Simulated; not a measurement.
# Scatterers in a linear W chain

Wanted: T(E), conductance and thermopower of the chain with each of a few defects.

Program: an electronic-structure code. Level of theory: DFT PBE, plane waves, PAW; relaxation of a chain's period, in the first sound run; inputs show where later runs differ. Results are calculated unless marked as measured.

**1. Starting point**

The cell holds 1 atom: 1 W. Its edges and angles: a = 7.500 Å, b = 7.500 Å, c = 3.013 Å, α = 90.0°, β = 90.0°, γ = 90.0°. Vacuum lies along a and b. The structure's axis is c.

**2. Relaxing the period**

Band widths follow the bond lengths, so the chain is relaxed first. The atoms and the third cell vector are free; the box across stays fixed as vacuum. Moments are seeded so that a magnetic state can form if it lies lower. A Fermi-Dirac smearing is set since the result may be a metal. The pressure printed is a third of the stress's trace over the whole box, vacuum included; only the stress along the axis is relaxed.

Input file input.yaml:

```yaml
crystal:
  lattice:
    - [7.5, 0.0, 0.0]
    - [0.0, 7.5, 0.0]
    - [0.0, 0.0, 3.0132]
  atoms:
    - { symbol: W, position: [0.5, 0.5, 0.0], spin: 2.0 }
magnetization:
  spin_polarized: true
kpoints:
  mp_grid: { grid: [1, 1, 27] }
scf:
  occupations: { method: fermi_dirac, width: 0.05 }
hamiltonian:
  xc: pbe
relax:
  cell: { fix: [a, b, alpha, beta, gamma] }
  max_steps: 60
```

Launch:

```console
$ dft run input.yaml --threads 4 --pin off --max-ram 8192MiB --backend cpu --events-out ev --progress --plain --runs-dir out
```

Numbers of over 12 decimals in the logs are rounded to 6 here.

The log of the run:

```text
Engine: dft, aarch64-unknown-linux-gnu
Pseudopotentials: kind: paw
Pseudopotential: W, paw, valence charge 14, recommended cutoff 420 eV (normal), W.paw
Functional definition: PBE
  parameter kappa = 0.804
  parameter beta = 0.066725
  exchange = pbe_x(kappa = kappa, mu = beta*pi^2/3)
  correlation = pbe_c(beta = beta)
Crystal: 1 atoms, lattice volume = 169.493 Å³
Basis set: ecut = 420 eV, 3323 PW (Γ), exchange–correlation on 108×108×48 points (8 copies of the dense FFT grid, shifted against one another)
Bands: 12, of which v1, the nominal top of the filled ones, is band 7 counted from 1 (6 counted from 0)
Symmetry: 16 space group operations
Space group: P4/mmm (ITA 123), of the structure as read, at distance tolerance 5.5e-5 Å
Magnetic group: BNS 123.339 (UNI 999), of the structure as read, at distance tolerance 5.5e-5 Å
k-points: 14 of 27
Non-local potential: W, projectors of the file, l = 0: 3, l = 1: 2, l = 2: 2, l = 3: 1
PAW form: soft (Blöchl's): semilocal exchange-correlation on the pseudo side does not see the compensation charge
PAW one-centre angular grid: W, 590 points (default); XC on 64 Gauss nodes
Initial density: superposition of atomic densities (neutral atoms: chi_scale 0, normalization atom)
Starting moments: Σ|m| = 2 μB on 1 of 1 site
Initial wavefunctions: pseudopotential atomic-orbital guess
Functional: x = pbe(κ = 0.804, μ = 0.219515), c = pbe(β = 0.066725)
iter 1 solved again at ethr=2.50e-3 eV; its pass at ethr=3.10e-3 eV (dr2=3.50e-1 eV) is discarded
SCF iter   1: F=—  HF=-10377.407496 eV  |F-HF|=—  |Δ(HF+E_count)|=         —  Δρ=1.26e-2 (↑5.89e-3 ↓1.26e-2)  dr2=3.57e-1  dr2_m=1.05e-1  M=2.446 μB ∫|m|=2.446 μB  β_m=0.30  ethr=2.50e-3  ⟨swp⟩=1.0  Hψ=2381  notcnv=0
Mixer restart at iter 1: flushing history
preconditioner: auto → LDOS  [metal: Δε(μ)=0.050 eV  Ē_g=3.305 eV  σ=0.050 eV  W_gap=0.24  n_scr=12 (ndim 8)  ℏωp=7.0 eV  f_vac=0.606  D(μ)=5.45/eV (n_scr^D=42)]
spin=Collinear: LDOS preconditioning applied to the charge; magnetization (m = ρ↑ − ρ↓) channel mixes plain (no charge-response kernel on spin).
SCF iter   2: F=—  HF=-10377.445741 eV  |F-HF|=—  |Δ(HF+E_count)|=   3.82e-2  Δρ=9.43e-3 (↑6.07e-3 ↓9.43e-3)  dr2=1.58e-1  dr2_m=7.77e-2  M=2.594 μB ∫|m|=2.594 μB  β_m=0.64  ethr=2.50e-3  ⟨swp⟩=1.5  Hψ=370  notcnv=0
SCF iter   3: F=—  HF=-10377.892143 eV  |F-HF|=—  |Δ(HF+E_count)|=         —  Δρ=1.53e-2 (↑1.53e-2 ↓1.29e-2)  dr2=1.03e-1  dr2_m=2.78e-1  M=4.028 μB ∫|m|=4.028 μB  β_m=1.00  ethr=1.13e-3  ⟨swp⟩=3.0  Hψ=705  notcnv=0
Mixer restart at iter 3: flushing history
SCF iter   4: F=—  HF=-10377.936932 eV  |F-HF|=—  |Δ(HF+E_count)|=   4.48e-2  Δρ=2.97e-3 (↑2.97e-3 ↓2.20e-3)  dr2=2.26e-2  dr2_m=5.29e-3  M=4.263 μB ∫|m|=4.263 μB  β_m=0.64  ethr=3.57e-4  ⟨swp⟩=2.8  Hψ=809  notcnv=0  defer=8
SCF iter   5: F=—  HF=-10377.939987 eV  |F-HF|=—  |Δ(HF+E_count)|=   3.05e-3  Δρ=1.92e-3 (↑1.70e-3 ↓1.92e-3)  dr2=8.67e-4  dr2_m=4.78e-3  M=4.363 μB ∫|m|=4.363 μB  β_m=0.75  ethr=1.61e-4  ⟨swp⟩=2.4  Hψ=721  notcnv=0  defer=10
SCF iter   6: F=—  HF=-10377.944467 eV  |F-HF|=—  |Δ(HF+E_count)|=   4.48e-3  Δρ=8.91e-4 (↑8.17e-4 ↓8.91e-4)  dr2=1.35e-4  dr2_m=1.08e-3  M=4.403 μB ∫|m|=4.403 μB  β_m=0.88  ethr=6.19e-6  ⟨swp⟩=2.1  Hψ=623  notcnv=0  defer=11
SCF iter   7: F=—  HF=-10377.946323 eV  |F-HF|=—  |Δ(HF+E_count)|=   1.86e-3  Δρ=4.95e-4 (↑4.95e-4 ↓4.48e-4)  dr2=2.50e-5  dr2_m=3.40e-4  M=4.458 μB ∫|m|=4.458 μB  β_m=0.94  ethr=9.64e-7  ⟨swp⟩=2.4  Hψ=641  notcnv=0  defer=11
SCF iter   8: F=—  HF=-10377.946751 eV  |F-HF|=—  |Δ(HF+E_count)|=   4.28e-4  Δρ=3.87e-4 (↑3.87e-4 ↓3.44e-4)  dr2=2.39e-5  dr2_m=2.04e-4  M=4.501 μB ∫|m|=4.501 μB  β_m=0.55  ethr=1.79e-7  ⟨swp⟩=2.3  Hψ=621  notcnv=0  defer=11
SCF iter   9: F=-10377.947163 eV  HF=-10377.947152 eV  |F-HF|=1.10e-5  |Δ(HF+E_count)|=   4.02e-4  Δρ=1.37e-4 (↑1.37e-4 ↓1.13e-4)  dr2=1.58e-5  dr2_m=1.88e-5  M=4.587 μB ∫|m|=4.587 μB  β_m=0.85  ethr=1.71e-7  ⟨swp⟩=3.5  Hψ=777  notcnv=0  defer=11
SCF iter  10: F=-10377.947187 eV  HF=-10377.947178 eV  |F-HF|=8.94e-6  |Δ(HF+E_count)|=   2.58e-5  Δρ=4.91e-5 (↑4.91e-5 ↓4.72e-5)  dr2=7.49e-7  dr2_m=3.33e-6  M=4.596 μB ∫|m|=4.596 μB  β_m=0.92  ethr=1.13e-7  ⟨swp⟩=2.4  Hψ=612  notcnv=0  defer=11
SCF iter  11: F=-10377.947192 eV  HF=-10377.947192 eV  |F-HF|=1.70e-7  |Δ(HF+E_count)|=   1.39e-5  Δρ=3.27e-5 (↑3.27e-5 ↓2.74e-5)  dr2=1.43e-7  dr2_m=1.38e-6  M=4.609 μB ∫|m|=4.609 μB  β_m=0.96  ethr=5.35e-9  ⟨swp⟩=3.5  Hψ=718  notcnv=0  defer=11
SCF iter  12: F=-10377.947193 eV  HF=-10377.947193 eV  |F-HF|=2.48e-8  |Δ(HF+E_count)|=   9.46e-7  Δρ=8.70e-6 (↑8.70e-6 ↓7.63e-6)  dr2=1.59e-8  dr2_m=1.01e-7  M=4.604 μB ∫|m|=4.604 μB  β_m=0.91  ethr=1.02e-9  ⟨swp⟩=3.4  Hψ=698  notcnv=0  defer=11
SCF iter  13: F=-10377.947193 eV  HF=-10377.947193 eV  |F-HF|=1.18e-9  |Δ(HF+E_count)|=   6.10e-8  Δρ=2.17e-6 (↑2.17e-6 ↓2.02e-6)  dr2=1.25e-9  dr2_m=6.61e-9  M=4.605 μB ∫|m|=4.605 μB  β_m=0.96  ethr=1.14e-10  ⟨swp⟩=2.3  Hψ=557  notcnv=0  defer=11
SCF iter  14: F=-10377.947193 eV  HF=-10377.947193 eV  |F-HF|=2.53e-10  |Δ(HF+E_count)|=   4.51e-9  Δρ=4.01e-7 (↑4.01e-7 ↓3.54e-7)  dr2=7.70e-11  dr2_m=2.05e-10  M=4.605 μB ∫|m|=4.605 μB  ethr=8.93e-12  ⟨swp⟩=1.1  Hψ=1012  notcnv=0
at 1 of the mixer's solves, the last at iteration 8, it left a direction of its history that read negative out of its fit and stepped the other way along it
SCF 1 converged in 14 iterations: F = -10377.947193 eV  dr2 = 7.70e-11
  greatest PAW one-centre occupation: 1.000 electrons in one spin orbital (limit 2), on the W atom at site 0 (counted from 0), in its partial waves of l = 0
relax step   1: F+E_penalty+E_count = -10377.94719322 eV  Δ(F+E_penalty+E_count) = +0.000e0 eV  max|allowed force component| = 0.000e0 eV/Å  Δτ_max = 0.0000 Å  P = -1.013 GPa  Ω = 169.493 Å³  fix = [a, b, alpha, beta, gamma]  reactions: a -0.145, b -0.145 GPa  (14 SCF iters, dr2 threshold 1.00e-7 eV, accepted)
Crystal: 1 atoms, lattice volume = 161.673 Å³
Basis set: ecut = 420 eV, 3145 PW (Γ), exchange–correlation on 108×108×48 points (8 copies of the dense FFT grid, shifted against one another)
Initial density: handed on by an earlier stage of this run
Starting moments: Σ|m| = 2 μB on 1 of 1 site; this step starts from the density that it was given
Initial wavefunctions: those handed on with the density
iter 1 solved again at ethr=5.91e-5 eV; its pass at ethr=3.10e-3 eV (dr2=8.27e-3 eV) is discarded
[...]
SCF iter  10: F=-10378.365919 eV  HF=-10378.365919 eV  |F-HF|=1.36e-10  |Δ(HF+E_count)|=   3.55e-8  Δρ=1.22e-6 (↑1.22e-6 ↓5.86e-7)  dr2=1.27e-9  dr2_m=9.09e-10  M=2.985 μB ∫|m|=2.985 μB  ethr=1.38e-10  ⟨swp⟩=2.1  Hψ=1074  notcnv=0
SCF 3 converged in 10 iterations: F = -10378.365919 eV  dr2 = 1.27e-9
relax step   3: F+E_penalty+E_count = -10378.36591854 eV  Δ(F+E_penalty+E_count) = -2.359e-1 eV  max|allowed force component| = 0.000e0 eV/Å  Δτ_max = 0.0000 Å  P = -1.788 GPa  Ω = 153.410 Å³  energy of the carried Pulay correction = +5.304e-4 eV  fix = [a, b, alpha, beta, gamma]  reactions: a -0.169, b -0.169 GPa  (10 SCF iters, dr2 threshold 1.00e-7 eV, accepted)
[...]
relax step   4: F+E_penalty+E_count = -10378.67958167 eV  Δ(F+E_penalty+E_count) = -3.137e-1 eV  max|allowed force component| = 0.000e0 eV/Å  Δτ_max = 0.0000 Å  P = -2.135 GPa  Ω = 145.147 Å³  energy of the carried Pulay correction = +8.392e-4 eV  fix = [a, b, alpha, beta, gamma]  reactions: a -0.220, b -0.220 GPa  (9 SCF iters, dr2 threshold 1.00e-7 eV, accepted)
[...]
relax step   5: F+E_penalty+E_count = -10378.96081455 eV  Δ(F+E_penalty+E_count) = -2.812e-1 eV  max|allowed force component| = 0.000e0 eV/Å  Δτ_max = 0.0000 Å  P = -2.225 GPa  Ω = 136.885 Å³  energy of the carried Pulay correction = +1.178e-3 eV  fix = [a, b, alpha, beta, gamma]  reactions: a -0.232, b -0.232 GPa  (30 SCF iters, dr2 threshold 1.00e-7 eV, accepted)
[...]
relax step   6: F+E_penalty+E_count = -10379.12413765 eV  Δ(F+E_penalty+E_count) = -1.633e-1 eV  max|allowed force component| = 0.000e0 eV/Å  Δτ_max = 0.0000 Å  P = -0.059 GPa  Ω = 128.622 Å³  energy of the carried Pulay correction = +1.551e-3 eV  fix = [a, b, alpha, beta, gamma]  reactions: a -0.231, b -0.231 GPa  (11 SCF iters, dr2 threshold 1.00e-7 eV, accepted)
[...]
relax step   7: F+E_penalty+E_count = -10379.12440007 eV  Δ(F+E_penalty+E_count) = -2.624e-4 eV  max|allowed force component| = 0.000e0 eV/Å  Δτ_max = 0.0000 Å  P = -0.166 GPa  Ω = 128.984 Å³  energy of the carried Pulay correction = +1.534e-3 eV  fix = [a, b, alpha, beta, gamma]  reactions: a -0.231, b -0.231 GPa  (11 SCF iters, dr2 threshold 1.00e-7 eV, accepted)
Basis set: ecut = 420 eV, 2511 PW (Γ), exchange–correlation on 108×108×32 points (8 copies of the dense FFT grid, shifted against one another)
Initial wavefunctions: pseudopotential atomic-orbital guess (no wavefunctions were taken with the density)
iter 1 solved again at ethr=1.04e-7 eV; its pass at ethr=3.10e-3 eV (dr2=1.46e-5 eV) is discarded
SCF iter   1: F=—  HF=-10379.123828 eV  |F-HF|=—  |Δ(HF+E_count)|=         —  Δρ=5.56e-5 (↑5.56e-5 ↓5.56e-5)  dr2=2.25e-6  dr2_m=6.46e-12  M=0.000 μB ∫|m|=0.000 μB  β_m=0.65  ethr=1.04e-7  ⟨swp⟩=3.6  Hψ=3086  notcnv=0
preconditioner: auto → LDOS  [metal: Δε(μ)=0.063 eV  Ē_g=5.235 eV  σ=0.050 eV  W_gap=0.30  n_scr=8 (ndim 8)  ℏωp=8.0 eV  f_vac=0.625  D(μ)=2.96/eV (n_scr^D=20)]
spin=Collinear: LDOS preconditioning applied to the charge; magnetization (m = ρ↑ − ρ↓) channel mixes plain (no charge-response kernel on spin).
SCF iter   2: F=—  HF=-10379.123827 eV  |F-HF|=—  |Δ(HF+E_count)|=   1.24e-6  Δρ=2.00e-5 (↑2.00e-5 ↓1.99e-5)  dr2=3.33e-7  dr2_m=2.86e-12  M=0.000 μB ∫|m|=0.000 μB  β_m=0.61  ethr=1.61e-8  ⟨swp⟩=2.0  Hψ=536  notcnv=0
SCF iter   3: F=—  HF=-10379.123828 eV  |F-HF|=—  |Δ(HF+E_count)|=   2.80e-7  Δρ=3.56e-6 (↑3.56e-6 ↓3.55e-6)  dr2=1.75e-8  dr2_m=8.83e-13  M=0.000 μB ∫|m|=0.000 μB  β_m=0.72  ethr=2.38e-9  ⟨swp⟩=2.6  Hψ=544  notcnv=0
SCF iter   4: F=—  HF=-10379.123828 eV  |F-HF|=—  |Δ(HF+E_count)|=   9.77e-8  Δρ=9.55e-7 (↑9.50e-7 ↓9.55e-7)  dr2=1.92e-9  dr2_m=2.98e-13  M=0.000 μB ∫|m|=0.000 μB  β_m=0.81  ethr=1.25e-10  ⟨swp⟩=2.0  Hψ=424  notcnv=0
SCF iter   5: F=—  HF=-10379.123828 eV  |F-HF|=—  |Δ(HF+E_count)|=   4.35e-9  Δρ=2.81e-7 (↑2.79e-7 ↓2.81e-7)  dr2=2.50e-10  dr2_m=8.55e-14  M=0.000 μB ∫|m|=0.000 μB  β_m=0.84  ethr=1.37e-11  ⟨swp⟩=2.1  Hψ=447  notcnv=0
SCF iter   6: F=—  HF=-10379.123828 eV  |F-HF|=—  |Δ(HF+E_count)|=   8.01e-9  Δρ=8.97e-8 (↑8.77e-8 ↓8.97e-8)  dr2=1.11e-11  dr2_m=3.47e-14  M=0.000 μB ∫|m|=0.000 μB  β_m=0.86  ethr=1.78e-12  ⟨swp⟩=2.0  Hψ=426  notcnv=0
SCF iter   7: F=-10379.123828 eV  HF=-10379.123828 eV  |F-HF|=7.28e-12  |Δ(HF+E_count)|=  8.37e-11  Δρ=2.50e-8 (↑2.48e-8 ↓2.50e-8)  dr2=6.55e-13  dr2_m=5.81e-15  M=0.000 μB ∫|m|=0.000 μB  ethr=1.00e-12  ⟨swp⟩=4.3  Hψ=1291  notcnv=0
the starting moments were not kept: the SCF closed with an absolute magnetisation of 1.5e-6 μB, where they sum to 2 μB in size (1 site). That is at most 0.1 of that sum. Measured as dr2_m measures the in/out step, that magnetisation stands 5.6e-13 eV from none, at or under the dr2_threshold of 1.0e-11 eV: it is no larger than a step whose dr2_m would equal this threshold.
SCF 8 converged in 7 iterations: F = -10379.123828 eV  dr2 = 6.55e-13
relax step   8: F+E_penalty+E_count = -10379.12382760 eV  Δ(F+E_penalty+E_count) = +5.725e-4 eV  max|allowed force component| = 0.000e0 eV/Å  Δτ_max = 0.0000 Å  P = -0.170 GPa  Ω = 128.984 Å³  fix = [a, b, alpha, beta, gamma]  reactions: a -0.234, b -0.234 GPa  stress off target by 4.33e-2 GPa on what of the cell is left free  SCF on the basis re-selected at this cell (its energy is not comparable with the rows above)  (7 SCF iters)
basis re-selected at this cell: Δ(F+E_penalty+E_count) = +5.725e-4 eV, ΔP = -0.004 GPa vs the last step (what re-selecting the basis moved, of the pressure what is left beyond the Pulay correction that the steps carried, after the strain that the cell walked since its last selection, with what the two solves' SCF thresholds leave and, on support functions, any second-order correction that the steps lacked; it is no measure of the basis error at this ecutwfc). The dense FFT grid was sized anew with the basis: this SCF ran on 54×54×16 points, the steps before it on 54×54×24, so part of this shift can come from that change (see relax.cell in the input reference). [rest of the remark cut]
SCF converged after 7 iterations
Magnetization: 0.0000 μB (7.0000 up, 7.0000 down)
Absolute magnetization: 0.0000 μB (∫|ρ↑−ρ↓|, with the PAW one-centre terms)
Spin contamination: 0.0000 ħ² per cell (⟨S²⟩ above its minimum at these occupations)
Per-site moments (μB) at R_I (Å): [(8.715323656059563e-7, 0.945882)]
Free energy (F): -10379.123828 eV
Harris-Foulkes:  -10379.123828 eV  (|F-HF|=7.28e-12)
Internal energy: -10379.100189 eV  (E = F + TS)
E sigma→0 (E₀):  -10379.112008 eV
Entropy (-TS):   -0.023638 eV (-23.638 meV/atom)
Fermi energy:    -1.338717 eV
--- Per-component energies (eV) ---
  E_band       = -403.685230
  E_kinetic    = 445.741417
  E_local      = -2919.809223  (includes V_loc(G=0)·N_el)
  E_nonlocal   = 6.672472
  E_hartree    = 1210.700818
  E_xc         = -261.468049
  E_vxc        = -231.490145  (∫ρ·V_xc dr)
  E_paw        = -8563.764541  (= ΣΔE_a)
  E_vpaw       = -126.201320  (= ΣTr[D̂ρ^β])
  E_aug_tail   = -0.000061  (compensation charges beyond the density's cutoff)
  E_ewald      = -297.173022
  E_smearing   = -0.023638  (= −TS)
  E_closure    = -0.000000  (closes the sum)
  Σ components = -10379.123828   (vs F -10379.123828, Δ=0.00e0)
--- Forces (eV/Å), atoms counted from 1 ---
  atom   1  W      0.00000000     0.00000000     0.00000000
  max |Σ_I F_I| component: 1.01e-28 eV/Å
--- Stress (GPa, compression-positive) ---
       -0.233798       0.000000       0.000000
        0.000000      -0.233798       0.000000
        0.000000       0.000000      -0.043330
  P = ⅓ Tr σ = -0.1703 GPa (-1.703 kbar)
--- Relaxed structure (7 steps of the walk, 7 accepted, 1 SCFs on fresh bases) ---
  F+E_penalty+E_count = -10379.12382760 eV   max|allowed force component| = 0.000e0 eV/Å   (the final SCF, on the basis selected at the relaxed cell)
  cell:  # Å, volume = 128.9839 Å³
    - [7.5, 0.0, 0.0]
    - [0.0, 7.5, 0.0]
    - [0.0, 0.0, 2.293047]
  atoms:
    - { symbol: W, position: [0.5, 0.5, 0.0] }
```

Elapsed: 13 s, on 4 threads of Arm Neoverse V1, shared host; peak memory 0.45 GiB.

The steps of the relaxation:

```csv
step,energy less that of the first step (eV),largest force component (eV/Å),pressure (GPa),volume (Å³)
1,0.0000,0.0000,-1.01,169.49
2,-0.1828,0.0000,-1.52,161.67
3,-0.4187,0.0000,-1.79,153.41
4,-0.7324,0.0000,-2.14,145.15
5,-1.0136,0.0000,-2.22,136.88
6,-1.1769,0.0000,-0.06,128.62
7,-1.1772,0.0000,-0.17,128.98
8*,-1.1766,0.0000,-0.17,128.98
```

Relaxation steps marked * repeat the geometry before them on a plane-wave basis chosen anew for their cell, so energy and pressure can jump there.

```csv
cell as run,before,after,change
c (Å),3.013,2.293,-23.9 %
```

The relaxed structure:

```
W
1.0
     7.50000    0.00000    0.00000
     0.00000    7.50000    0.00000
     0.00000    0.00000    2.29305
W
1
Direct
  0.50000 0.50000 0.00000
```

This step gave:

```yaml
energy_at_zero_smearing: -10379.1120 eV
cell_length_along_the_wire: 2.293 Å
```

The cell's length comes to 2.293 Å with no moment. That is -24 % against the start, more than a small adjustment.

The cell shrank by 23.9 % in its periodic edges.

[end of part 1 of 4]

[Logs are printed without paths, hosts, clocks, repeated set-up lines and the standing remarks that a program may print on its own settings, such as how far it seeks lower states.]

[Hosts, paths, dates, database ids (printed as entryN), source tags and the programs' standing remarks are cut or masked in the printed files.]
